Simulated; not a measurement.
# A breaking trace: CN, between Au (111) faces with pyramids, part 3 of 5

Aim: conductance and force as the electrodes are drawn apart.

DFT PBE, plane waves, PAW; relaxation of a junction, electrodes held but for their tips (the session's first sound run).

So far, transmission at the energy nearest the Fermi level, one spin: step 3 (transmission between the leads, displacement 0 Å) 0.0674.

### 5. The open system, displacement 0.4 Å

This step: DFT PBE, plane waves, PAW; transmission of a junction between electrodes.

The transmission is computed for this geometry in the same way.

The input, input.yaml:

```yaml
crystal:
  lattice:
    - [8.8246926292, 0.0, 0.0]
    - [4.4123463146, 7.6424079975, 0.0]
    - [0.0, 0.0, 26.9240452817]
  atoms:
    - { symbol: Au, position: [0.722222222, 0.722222222, 0.0] }
    - { symbol: Au, position: [0.722222222, 0.055555556, 0.0] }
    - { symbol: Au, position: [0.722222222, 0.388888889, 0.0] }
    - { symbol: Au, position: [0.055555556, 0.722222222, 0.0] }
    - { symbol: Au, position: [0.0555555557, 0.0555555557, 0.0] }
    - { symbol: Au, position: [0.0555555557, 0.3888888887, 0.0] }
    - { symbol: Au, position: [0.388888889, 0.722222222, 0.0] }
    - { symbol: Au, position: [0.3888888887, 0.0555555557, 0.0] }
    - { symbol: Au, position: [0.388888889, 0.388888889, 0.0] }
    - { symbol: Au, position: [0.8333333333, 0.8333333333, 0.089205656] }
    - { symbol: Au, position: [0.833333333, 0.166666667, 0.089205656] }
    - { symbol: Au, position: [0.833333333, 0.5, 0.089205656] }
    - { symbol: Au, position: [0.166666667, 0.833333333, 0.089205656] }
    - { symbol: Au, position: [0.1666666667, 0.1666666667, 0.089205656] }
    - { symbol: Au, position: [0.166666667, 0.5, 0.089205656] }
    - { symbol: Au, position: [0.5, 0.833333333, 0.089205656] }
    - { symbol: Au, position: [0.5, 0.166666667, 0.089205656] }
    - { symbol: Au, position: [0.5, 0.5, 0.089205656] }
    - { symbol: Au, position: [0.9444444443, 0.9444444443, 0.178411311] }
    - { symbol: Au, position: [0.944444444, 0.277777778, 0.178411311] }
    - { symbol: Au, position: [0.9444444443, 0.6111111113, 0.178411311] }
    - { symbol: Au, position: [0.277777778, 0.944444444, 0.178411311] }
    - { symbol: Au, position: [0.277777778, 0.277777778, 0.178411311] }
    - { symbol: Au, position: [0.277777778, 0.611111111, 0.178411311] }
    - { symbol: Au, position: [0.6111111113, 0.9444444443, 0.178411311] }
    - { symbol: Au, position: [0.611111111, 0.277777778, 0.178411311] }
    - { symbol: Au, position: [0.611111111, 0.611111111, 0.178411311] }
    - { symbol: Au, position: [0.3933017239, 0.3933017239, 0.2641397893] }
    - { symbol: Au, position: [0.7133965522, 0.3933017239, 0.2641397893] }
    - { symbol: Au, position: [0.3933017239, 0.7133965522, 0.2641397893] }
    - { symbol: Au, position: [0.5, 0.5, 0.3545365641] }
    - { symbol: C, position: [0.5, 0.5, 0.4315465553] }
    - { symbol: "N", position: [0.5, 0.5, 0.4752754833] }
    - { symbol: Au, position: [0.5, 0.5, 0.5599982393] }
    - { symbol: Au, position: [0.6074000846, 0.6074000846, 0.6469549828] }
    - { symbol: Au, position: [0.2851998307, 0.6074000846, 0.6469549828] }
    - { symbol: Au, position: [0.6074000846, 0.2851998307, 0.6469549828] }
    - { symbol: Au, position: [0.388888889, 0.388888889, 0.732383032] }
    - { symbol: Au, position: [0.388888889, 0.722222222, 0.732383032] }
    - { symbol: Au, position: [0.3888888887, 0.0555555557, 0.732383032] }
    - { symbol: Au, position: [0.722222222, 0.388888889, 0.732383032] }
    - { symbol: Au, position: [0.722222222, 0.722222222, 0.732383032] }
    - { symbol: Au, position: [0.722222222, 0.055555556, 0.732383032] }
    - { symbol: Au, position: [0.0555555557, 0.3888888887, 0.732383032] }
    - { symbol: Au, position: [0.055555556, 0.722222222, 0.732383032] }
    - { symbol: Au, position: [0.0555555557, 0.0555555557, 0.732383032] }
    - { symbol: Au, position: [0.5, 0.5, 0.821588689] }
    - { symbol: Au, position: [0.5, 0.833333333, 0.821588689] }
    - { symbol: Au, position: [0.5, 0.166666667, 0.821588689] }
    - { symbol: Au, position: [0.833333333, 0.5, 0.821588689] }
    - { symbol: Au, position: [0.8333333333, 0.8333333333, 0.821588689] }
    - { symbol: Au, position: [0.833333333, 0.166666667, 0.821588689] }
    - { symbol: Au, position: [0.166666667, 0.5, 0.821588689] }
    - { symbol: Au, position: [0.166666667, 0.833333333, 0.821588689] }
    - { symbol: Au, position: [0.1666666667, 0.1666666667, 0.821588689] }
    - { symbol: Au, position: [0.611111111, 0.611111111, 0.910794344] }
    - { symbol: Au, position: [0.6111111113, 0.9444444443, 0.910794344] }
    - { symbol: Au, position: [0.611111111, 0.277777778, 0.910794344] }
    - { symbol: Au, position: [0.9444444443, 0.6111111113, 0.910794344] }
    - { symbol: Au, position: [0.9444444443, 0.9444444443, 0.910794344] }
    - { symbol: Au, position: [0.944444444, 0.277777778, 0.910794344] }
    - { symbol: Au, position: [0.277777778, 0.611111111, 0.910794344] }
    - { symbol: Au, position: [0.277777778, 0.944444444, 0.910794344] }
    - { symbol: Au, position: [0.277777778, 0.277777778, 0.910794344] }
kpoints:
  mp_grid: { grid: [4, 4, 1] }
scf:
  occupations: { method: fermi_dirac, width: 0.1 }
hamiltonian:
  xc: pbe
output:
  transmission:
    leads: [[55, 0]]
    e_range: [-0.42, 0.42]
    de: 0.035
    kmesh: [4, 4]
  write_potential: true
  write_density: true
  volumetric_format: npy
```

Launch:

```
$ dft run input.yaml --threads 16 --pin off --max-ram 61440MiB --backend cuda --events-out ev --progress --plain --runs-dir out --max-vram 78GiB
```

Numbers of over 12 decimals in the logs are rounded to 6 here.

Log:

```text
[...]
Crystal: 64 atoms, lattice volume = 1815.809 Å³
Basis set: ecut = 420 eV, 35531 PW (Γ)
Bands: 713, of which v1, the nominal top of the filled ones, is band 594 counted from 1 (593 counted from 0)
Symmetry: 6 space group operations
[...]
k-points: 4 of 16 (time reversal used)
[...]
SCF iter   1: F=—  HF=-815883.038889 eV  |F-HF|=—  |Δ(HF+E_count)|=         —  Δρ=3.94e-3  dr2=8.94e0  ethr=1.77e-3  ⟨swp⟩=6.0  Hψ=10741  notcnv=0  defer=243
[...]
SCF iter   9: F=-815882.802120 eV  HF=-815882.802120 eV  |F-HF|=5.36e-9  |Δ(HF+E_count)|=   3.88e-8  Δρ=1.46e-6  dr2=4.17e-8  ethr=8.42e-12  ⟨swp⟩=16.2  Hψ=13922  notcnv=0
SCF 1 converged in 9 iterations: F = -815882.802120 eV  dr2 = 4.17e-8
[...]
transmission: 28 of 156 steps passed
transmission: 39 of 156 steps passed
[...]
transmission: 156 of 156 steps passed
[...]
SCF converged after 9 iterations
[...]
--- Transmission ---
  basis      : 595 plane waves across, 39 finite elements along
  points     : 4, standing for a mesh of 4 x 4
  on the GPU : 4 of these points
[...]
filled         : 8.4 meV over the level at which it is neutral
    channels       : 7.687500e0 a spin
[...]
junction   : crystal 0 to crystal 0, -0.50 to 24.02 Å
    transmission   : 6.210310e-2 a spin
[...]
resistance     : 1.3642e-1 Ω µm² beyond half of each lead's own
```

It took 64 s on 1 × NVIDIA GB200 with 16 threads of Arm Neoverse V2, shared host; peak memory 6.1 GiB; 7.6 min of CPU time.

Numbers from this step:

* energy at zero smearing: -815882.4381 eV
* transmission at the energy nearest the Fermi level, one spin: 0.06210
* step of the lead's Hamiltonian: 48.9 meV
* conductance of the junction: 0.06328 G₀

Transmission, one spin against energy, zero at the Fermi level:

energy (eV), transmission, one spin and a bar from the least value:
```
   -0.420      0.056 
   -0.385      0.067 ###
   -0.350      0.072 ####
   -0.315      0.073 ####
   -0.280      0.074 #####
   -0.245      0.075 #####
   -0.210      0.075 #####
   -0.175      0.073 ####
   -0.140      0.070 ####
   -0.105      0.066 ##
   -0.070      0.063 ##
   -0.035      0.062 ##
    0.000      0.062 ##
    0.035      0.063 ##
    0.070      0.065 ##
    0.105      0.068 ###
    0.140      0.073 ####
    0.175      0.082 #######
    0.210      0.169 ############################
    0.245      0.176 ##############################
    0.280      0.141 #####################
    0.315      0.108 #############
    0.350      0.084 #######
    0.385      0.070 ####
    0.420      0.063 ##
```

The conductance is 0.0633 G₀. The conductance is 0.92 times that of the last run that gave one. The lead's Hamiltonian steps by 48.9 meV, which the program calls too much for a lead. The largest term of the program's error estimate is 39 %, from band edges of the leads and from resonances.

### 6. Relaxing the junction, displacement 0.8 Å

This step: DFT PBE, plane waves, PAW; relaxation of a junction, electrodes held but for their tips.

The electrodes are moved to a displacement of 0.8 Å, starting from the last relaxed geometry, with the added length put in thirds behind each tip atom and into one gap between the tips; the free atoms then relax.

The cell differs from the one that the last finished run ended in (c 26.924 → 27.324 Å).

The input, input.yaml:

```yaml
crystal:
  lattice:
    - [8.8246926292, 0.0, 0.0]
    - [4.4123463146, 7.6424079975, 0.0]
    - [0.0, 0.0, 27.3240452817]
  atoms:
    - { symbol: Au, position: [0.722222222, 0.722222222, 0.0] }
    - { symbol: Au, position: [0.722222222, 0.055555556, 0.0] }
    - { symbol: Au, position: [0.722222222, 0.388888889, 0.0] }
    - { symbol: Au, position: [0.055555556, 0.722222222, 0.0] }
    - { symbol: Au, position: [0.055555556, 0.055555556, 0.0] }
    - { symbol: Au, position: [0.055555556, 0.388888889, 0.0] }
    - { symbol: Au, position: [0.388888889, 0.722222222, 0.0] }
    - { symbol: Au, position: [0.388888889, 0.055555556, 0.0] }
    - { symbol: Au, position: [0.388888889, 0.388888889, 0.0] }
    - { symbol: Au, position: [0.833333333, 0.833333333, 0.087899764] }
    - { symbol: Au, position: [0.833333333, 0.166666667, 0.087899764] }
    - { symbol: Au, position: [0.833333333, 0.5, 0.087899764] }
    - { symbol: Au, position: [0.166666667, 0.833333333, 0.087899764] }
    - { symbol: Au, position: [0.166666667, 0.166666667, 0.087899764] }
    - { symbol: Au, position: [0.166666667, 0.5, 0.087899764] }
    - { symbol: Au, position: [0.5, 0.833333333, 0.087899764] }
    - { symbol: Au, position: [0.5, 0.166666667, 0.087899764] }
    - { symbol: Au, position: [0.5, 0.5, 0.087899764] }
    - { symbol: Au, position: [0.944444444, 0.944444444, 0.175799526] }
    - { symbol: Au, position: [0.944444444, 0.277777778, 0.175799526] }
    - { symbol: Au, position: [0.944444444, 0.611111111, 0.175799526] }
    - { symbol: Au, position: [0.277777778, 0.944444444, 0.175799526] }
    - { symbol: Au, position: [0.277777778, 0.277777778, 0.175799526] }
    - { symbol: Au, position: [0.277777778, 0.611111111, 0.175799526] }
    - { symbol: Au, position: [0.611111111, 0.944444444, 0.175799526] }
    - { symbol: Au, position: [0.611111111, 0.277777778, 0.175799526] }
    - { symbol: Au, position: [0.611111111, 0.611111111, 0.175799526] }
    - { symbol: Au, position: [0.393301724, 0.393301724, 0.260273015] }
    - { symbol: Au, position: [0.713396552, 0.393301724, 0.260273015] }
    - { symbol: Au, position: [0.393301724, 0.713396552, 0.260273015] }
    - { symbol: Au, position: [0.5, 0.5, 0.354226167] }
    - { symbol: C, position: [0.5, 0.5, 0.4301088], spin: 0.4 }
    - { symbol: "N", position: [0.5, 0.5, 0.478077282], spin: 0.4 }
    - { symbol: Au, position: [0.5, 0.5, 0.561559771] }
    - { symbol: Au, position: [0.607400085, 0.607400085, 0.652123251] }
    - { symbol: Au, position: [0.285199831, 0.607400085, 0.652123251] }
    - { symbol: Au, position: [0.607400085, 0.285199831, 0.652123251] }
    - { symbol: Au, position: [0.388888889, 0.388888889, 0.736300709] }
    - { symbol: Au, position: [0.388888889, 0.722222222, 0.736300709] }
    - { symbol: Au, position: [0.388888889, 0.055555556, 0.736300709] }
    - { symbol: Au, position: [0.722222222, 0.388888889, 0.736300709] }
    - { symbol: Au, position: [0.722222222, 0.722222222, 0.736300709] }
    - { symbol: Au, position: [0.722222222, 0.055555556, 0.736300709] }
    - { symbol: Au, position: [0.055555556, 0.388888889, 0.736300709] }
    - { symbol: Au, position: [0.055555556, 0.722222222, 0.736300709] }
    - { symbol: Au, position: [0.055555556, 0.055555556, 0.736300709] }
    - { symbol: Au, position: [0.5, 0.5, 0.824200474] }
    - { symbol: Au, position: [0.5, 0.833333333, 0.824200474] }
    - { symbol: Au, position: [0.5, 0.166666667, 0.824200474] }
    - { symbol: Au, position: [0.833333333, 0.5, 0.824200474] }
    - { symbol: Au, position: [0.833333333, 0.833333333, 0.824200474] }
    - { symbol: Au, position: [0.833333333, 0.166666667, 0.824200474] }
    - { symbol: Au, position: [0.166666667, 0.5, 0.824200474] }
    - { symbol: Au, position: [0.166666667, 0.833333333, 0.824200474] }
    - { symbol: Au, position: [0.166666667, 0.166666667, 0.824200474] }
    - { symbol: Au, position: [0.611111111, 0.611111111, 0.912100236] }
    - { symbol: Au, position: [0.611111111, 0.944444444, 0.912100236] }
    - { symbol: Au, position: [0.611111111, 0.277777778, 0.912100236] }
    - { symbol: Au, position: [0.944444444, 0.611111111, 0.912100236] }
    - { symbol: Au, position: [0.944444444, 0.944444444, 0.912100236] }
    - { symbol: Au, position: [0.944444444, 0.277777778, 0.912100236] }
    - { symbol: Au, position: [0.277777778, 0.611111111, 0.912100236] }
    - { symbol: Au, position: [0.277777778, 0.944444444, 0.912100236] }
    - { symbol: Au, position: [0.277777778, 0.277777778, 0.912100236] }
magnetization:
  spin_polarized: true
kpoints:
  mp_grid: { grid: [2, 2, 1] }
scf:
  occupations: { method: fermi_dirac, width: 0.1 }
hamiltonian:
  xc: pbe
relax:
  constraints:
    - { sites: [0, 1, 2, 3, 4, 5, 6, 7, 8, 9, 10, 11, 12, 13, 14, 15, 16, 17, 18, 19, 20, 21, 22, 23, 24, 25, 26, 37, 38, 39, 40, 41, 42, 43, 44, 45, 46, 47, 48, 49, 50, 51, 52, 53, 54, 55, 56, 57, 58, 59, 60, 61, 62, 63] }
  f_tol: 0.05
  max_steps: 45
```

Log:

```text
[...]
Crystal: 64 atoms, lattice volume = 1842.786 Å³
Basis set: ecut = 420 eV, 36013 PW (Γ), exchange–correlation on 120×120×384 points (8 copies of the dense FFT grid, shifted against one another)
Bands: 713, of which v1, the nominal top of the filled ones, is band 594 counted from 1 (593 counted from 0)
Symmetry: 6 space group operations
[...]
k-points: 2 of 4
[...]
Starting moments: Σ|m| = 0.8 μB on 2 of 64 sites
[...]
- { symbol: Au, position: [0.833333, 0.833333, 0.087900] }
    - { symbol: Au, position: [0.833333, 0.166667, 0.087900] }
    - { symbol: Au, position: [0.833333, 0.500000, 0.087900] }
[...]
- { symbol: C, position: [0.5, 0.500000, 0.412721] }
    - { symbol: N, position: [0.5, 0.500000, 0.455606] }
[...]
- { symbol: Au, position: [0.944444, 0.277778, 0.912100] }
    - { symbol: Au, position: [0.277777778, 0.611111, 0.912100] }
    - { symbol: Au, position: [0.277778, 0.944444, 0.912100] }
    - { symbol: Au, position: [0.277777778, 0.277778, 0.912100] }
[key lines of the parts left out:]
SCF converged after 9 iterations
```

Wall time 24 s (1 × NVIDIA GB200 with 16 threads); peak memory 1.9 GiB; 74 s of CPU time.

The steps of the relaxation:

```csv
step,energy less that of the first step (eV),largest force component (eV/Å)
1,0.0000,8.5770
2,-0.6289,2.4869
3,-0.6679,1.1433
4,-0.6983,0.2480
5,-0.7815,0.8220
6,-0.8482,0.7815
7,-0.8510,0.2752
8,-0.8641,0.0159
9,-0.8641,0.0165
```

Forces are held to the 6 operations that the run works with; a distortion that breaks them can't arise in this run.

The atoms that moved most (Å):

```csv
atom,dx,dy,dz,length
N33,0.000,0.000,-0.614,0.614
C32,0.000,0.000,-0.475,0.475
Au34,0.000,0.000,0.408,0.408
Au31,0.000,0.000,-0.405,0.405
Au37,0.000,-0.066,0.071,0.097
Au36,-0.057,0.033,0.071,0.097
Au35,0.057,0.033,0.071,0.097
Au30,0.000,0.039,-0.069,0.079
```

The largest force component on a free atom ends at 0.016 eV/Å, under the limit of 0.05. The apex atoms end 6.48 Å apart, and their nearest bridge atoms lie at 2.00 Å (Au–C) and 3.30 Å (Au–N).

### 7. The open system, displacement 0.8 Å

This step: DFT PBE, plane waves, PAW; transmission of a junction between electrodes.

The transmission is computed for this geometry in the same way.

The input, input.yaml:

```yaml
crystal:
  lattice:
    - [8.8246926292, 0.0, 0.0]
    - [4.4123463146, 7.6424079975, 0.0]
    - [0.0, 0.0, 27.3240452817]
  atoms:
    - { symbol: Au, position: [0.722222222, 0.722222222, 0.0] }
    - { symbol: Au, position: [0.722222222, 0.055555556, 0.0] }
    - { symbol: Au, position: [0.722222222, 0.388888889, 0.0] }
    - { symbol: Au, position: [0.055555556, 0.722222222, 0.0] }
    - { symbol: Au, position: [0.0555555557, 0.0555555557, 0.0] }
    - { symbol: Au, position: [0.0555555557, 0.3888888887, 0.0] }
    - { symbol: Au, position: [0.388888889, 0.722222222, 0.0] }
    - { symbol: Au, position: [0.3888888887, 0.0555555557, 0.0] }
    - { symbol: Au, position: [0.388888889, 0.388888889, 0.0] }
    - { symbol: Au, position: [0.8333333333, 0.8333333333, 0.087899764] }
    - { symbol: Au, position: [0.833333333, 0.166666667, 0.087899764] }
    - { symbol: Au, position: [0.833333333, 0.5, 0.087899764] }
    - { symbol: Au, position: [0.166666667, 0.833333333, 0.087899764] }
    - { symbol: Au, position: [0.1666666667, 0.1666666667, 0.087899764] }
    - { symbol: Au, position: [0.166666667, 0.5, 0.087899764] }
    - { symbol: Au, position: [0.5, 0.833333333, 0.087899764] }
    - { symbol: Au, position: [0.5, 0.166666667, 0.087899764] }
    - { symbol: Au, position: [0.5, 0.5, 0.087899764] }
    - { symbol: Au, position: [0.9444444443, 0.9444444443, 0.175799526] }
    - { symbol: Au, position: [0.944444444, 0.277777778, 0.175799526] }
    - { symbol: Au, position: [0.9444444443, 0.6111111113, 0.175799526] }
    - { symbol: Au, position: [0.277777778, 0.944444444, 0.175799526] }
    - { symbol: Au, position: [0.277777778, 0.277777778, 0.175799526] }
    - { symbol: Au, position: [0.277777778, 0.611111111, 0.175799526] }
    - { symbol: Au, position: [0.6111111113, 0.9444444443, 0.175799526] }
    - { symbol: Au, position: [0.611111111, 0.277777778, 0.175799526] }
    - { symbol: Au, position: [0.611111111, 0.611111111, 0.175799526] }
    - { symbol: Au, position: [0.3907737063, 0.3907737063, 0.2577494115] }
    - { symbol: Au, position: [0.7184525874, 0.3907737063, 0.2577494115] }
    - { symbol: Au, position: [0.3907737063, 0.7184525874, 0.2577494115] }
    - { symbol: Au, position: [0.5, 0.5, 0.3394191677] }
    - { symbol: C, position: [0.5, 0.5, 0.4127207361] }
    - { symbol: "N", position: [0.5, 0.5, 0.4556057529] }
    - { symbol: Au, position: [0.5, 0.5, 0.57647443] }
    - { symbol: Au, position: [0.6117050447, 0.6117050447, 0.6547289672] }
    - { symbol: Au, position: [0.2765899105, 0.6117050447, 0.6547289672] }
    - { symbol: Au, position: [0.6117050447, 0.2765899105, 0.6547289672] }
    - { symbol: Au, position: [0.388888889, 0.388888889, 0.736300709] }
    - { symbol: Au, position: [0.388888889, 0.722222222, 0.736300709] }
    - { symbol: Au, position: [0.3888888887, 0.0555555557, 0.736300709] }
    - { symbol: Au, position: [0.722222222, 0.388888889, 0.736300709] }
    - { symbol: Au, position: [0.722222222, 0.722222222, 0.736300709] }
    - { symbol: Au, position: [0.722222222, 0.055555556, 0.736300709] }
    - { symbol: Au, position: [0.0555555557, 0.3888888887, 0.736300709] }
    - { symbol: Au, position: [0.055555556, 0.722222222, 0.736300709] }
    - { symbol: Au, position: [0.0555555557, 0.0555555557, 0.736300709] }
    - { symbol: Au, position: [0.5, 0.5, 0.824200474] }
    - { symbol: Au, position: [0.5, 0.833333333, 0.824200474] }
    - { symbol: Au, position: [0.5, 0.166666667, 0.824200474] }
    - { symbol: Au, position: [0.833333333, 0.5, 0.824200474] }
    - { symbol: Au, position: [0.8333333333, 0.8333333333, 0.824200474] }
    - { symbol: Au, position: [0.833333333, 0.166666667, 0.824200474] }
    - { symbol: Au, position: [0.166666667, 0.5, 0.824200474] }
    - { symbol: Au, position: [0.166666667, 0.833333333, 0.824200474] }
    - { symbol: Au, position: [0.1666666667, 0.1666666667, 0.824200474] }
    - { symbol: Au, position: [0.611111111, 0.611111111, 0.912100236] }
    - { symbol: Au, position: [0.6111111113, 0.9444444443, 0.912100236] }
    - { symbol: Au, position: [0.611111111, 0.277777778, 0.912100236] }
    - { symbol: Au, position: [0.9444444443, 0.6111111113, 0.912100236] }
    - { symbol: Au, position: [0.9444444443, 0.9444444443, 0.912100236] }
    - { symbol: Au, position: [0.944444444, 0.277777778, 0.912100236] }
    - { symbol: Au, position: [0.277777778, 0.611111111, 0.912100236] }
    - { symbol: Au, position: [0.277777778, 0.944444444, 0.912100236] }
    - { symbol: Au, position: [0.277777778, 0.277777778, 0.912100236] }
kpoints:
  mp_grid: { grid: [4, 4, 1] }
scf:
  occupations: { method: fermi_dirac, width: 0.1 }
hamiltonian:
  xc: pbe
output:
  transmission:
    leads: [[55, 0]]
    e_range: [-0.42, 0.42]
    de: 0.035
    kmesh: [4, 4]
  write_potential: true
  write_density: true
  volumetric_format: npy
```

Log:

```text
[...]
Crystal: 64 atoms, lattice volume = 1842.786 Å³
Basis set: ecut = 420 eV, 36013 PW (Γ)
Bands: 713, of which v1, the nominal top of the filled ones, is band 594 counted from 1 (593 counted from 0)
Symmetry: 6 space group operations
[...]
k-points: 4 of 16 (time reversal used)
[...]
transmission: 164 of 164 steps passed
[...]
SCF converged after 9 iterations
[...]
--- Transmission ---
  basis      : 595 plane waves across, 41 finite elements along
  points     : 4, standing for a mesh of 4 x 4
  on the GPU : 4 of these points
[...]
filled         : 7.6 meV over the level at which it is neutral
    channels       : 7.687500e0 a spin
[...]
junction   : crystal 0 to crystal 0, -0.50 to 24.42 Å
    transmission   : 2.425949e-2 a spin
[...]
resistance     : 3.5648e-1 Ω µm² beyond half of each lead's own
```

Wall time 57 s (1 × NVIDIA GB200 with 16 threads); peak memory 6.7 GiB.

The conductance is 0.0243 G₀. The conductance is 0.38 times that of the last run that gave one. The lead's Hamiltonian steps by 51.0 meV, which the program calls too much for a lead. The largest term of the program's error estimate is 51 %, from the steps of its leads' Hamiltonians or their offsets.

[end of part 3 of 5]

[Logs are printed without paths, hosts, clocks, repeated set-up lines and the standing remarks that a program may print on its own settings, such as how far it seeks lower states.]

[Hosts, paths, dates, database ids (printed as entryN), source tags and the programs' standing remarks are cut or masked in the printed files.]
